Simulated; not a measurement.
## H-type WSSe bilayer (3R stacking): gap against applied field, fitted and tested on a withheld row

System: H-type WSSe bilayer (3R stacking), 2 Se, 2 W and 2 S in the cell. Cell as run: a = 3.220, b = 3.220, c = 27.464 Å, angles 90.0, 90.0, 120.0°, 6 atoms. From the study “H-type WSSe bilayer (3R stacking) in a perpendicular field”.

Method: plane-wave DFT, PBE-D3(BJ), built-in PAW; response to a field along the normal, atoms held. The program's warnings: xc potential rough in thin density. Semilocal functionals give gaps that are too small, and excitons are not included. Spin-orbit coupling is left out, which matters for the bands of elements this heavy.

The smaller of the gaps on the path and on the k-mesh, counted as 0 under 0.03 eV.

Computed values, one withheld:

| applied field (V/Å) | gap (eV) |
| --- | --- |
| -0.4 | 1.2398 |
| -0.3 | 1.2093 |
| -0.2 | 1.1688 |
| -0.1 | 1.1202 |
| -0.05 | 1.0934 |
| 0 | 1.0650 |
| 0.05 | 1.0352 |
| 0.1 | 1.0041 |
| 0.2 | 0.9386 |
| 0.3 | 0.8693 |
| 0.4 | ? |

**Question.** What gap should the row at applied field = 0.4 V/Å hold? Fit a suitable law to the other rows.

**Law.** A field shifts band edges to first order where they sit on different layers and to second order through mixing, so the gap is fitted as a parabola in the field. In symbols, E_g = c0 + c1 F + c2 F², with gap in eV.

**Fit.** Least squares on 10 rows gives c0 = 1.06568, c1 = -0.567034 and c2 = -0.314409.

```
applied field (V/Å)  computed      fit  computed − fit
               -0.4    1.2398  1.24219        -0.00239
               -0.3    1.2093  1.20749         0.00181
               -0.2    1.1688  1.16651         0.00229
               -0.1    1.1202  1.11924         0.00096
              -0.05    1.0934  1.09325         0.00015
                  0    1.0650  1.06568        -0.00068
               0.05    1.0352  1.03654        -0.00134
                0.1    1.0041  1.00583        -0.00173
                0.2    0.9386  0.93970        -0.00110
                0.3    0.8693  0.86727         0.00203
```

The linear term is -0.567 eV per V/Å and the quadratic one -0.314 eV per (V/Å)².

**Prediction.** At applied field = 0.4 V/Å the law predicts 0.78856 eV. The computed value is 0.7970 eV, 0.00844 above the prediction (1.1 % of it). The row lies beyond the fitted rows, so this is an extrapolation. The miss is 5.3 times the rms residual of the fit, 0.00160.

So the prediction fails: the law follows the fitted rows but not this one.

Wall times in the study that this comes from, which may hold more runs than are used here (PBE-D3(BJ), WSeS, 6 atoms, k-mesh 18×18×1, cutoff 420 eV), all on 4 threads of Arm Neoverse V1, shared host:

| run | runs | wall time |
| --- | --- | --- |
| SCF, bands and DOS | 1 | 21 s |
| SCF and bands | 10 | 22 to 24 s each |

[Logs are printed without paths, hosts, clocks, repeated set-up lines and the standing remarks that a program may print on its own settings, such as how far it seeks lower states.]

[Hosts, paths, dates, database ids (printed as entryN), source tags and the programs' standing remarks are cut or masked in the printed files.]

[Maps of the electrostatic potential energy from the program leave out the sawtooth potential of an applied field or a dipole correction, so their vacuum need not be flat; planar profiles and work functions include it.]
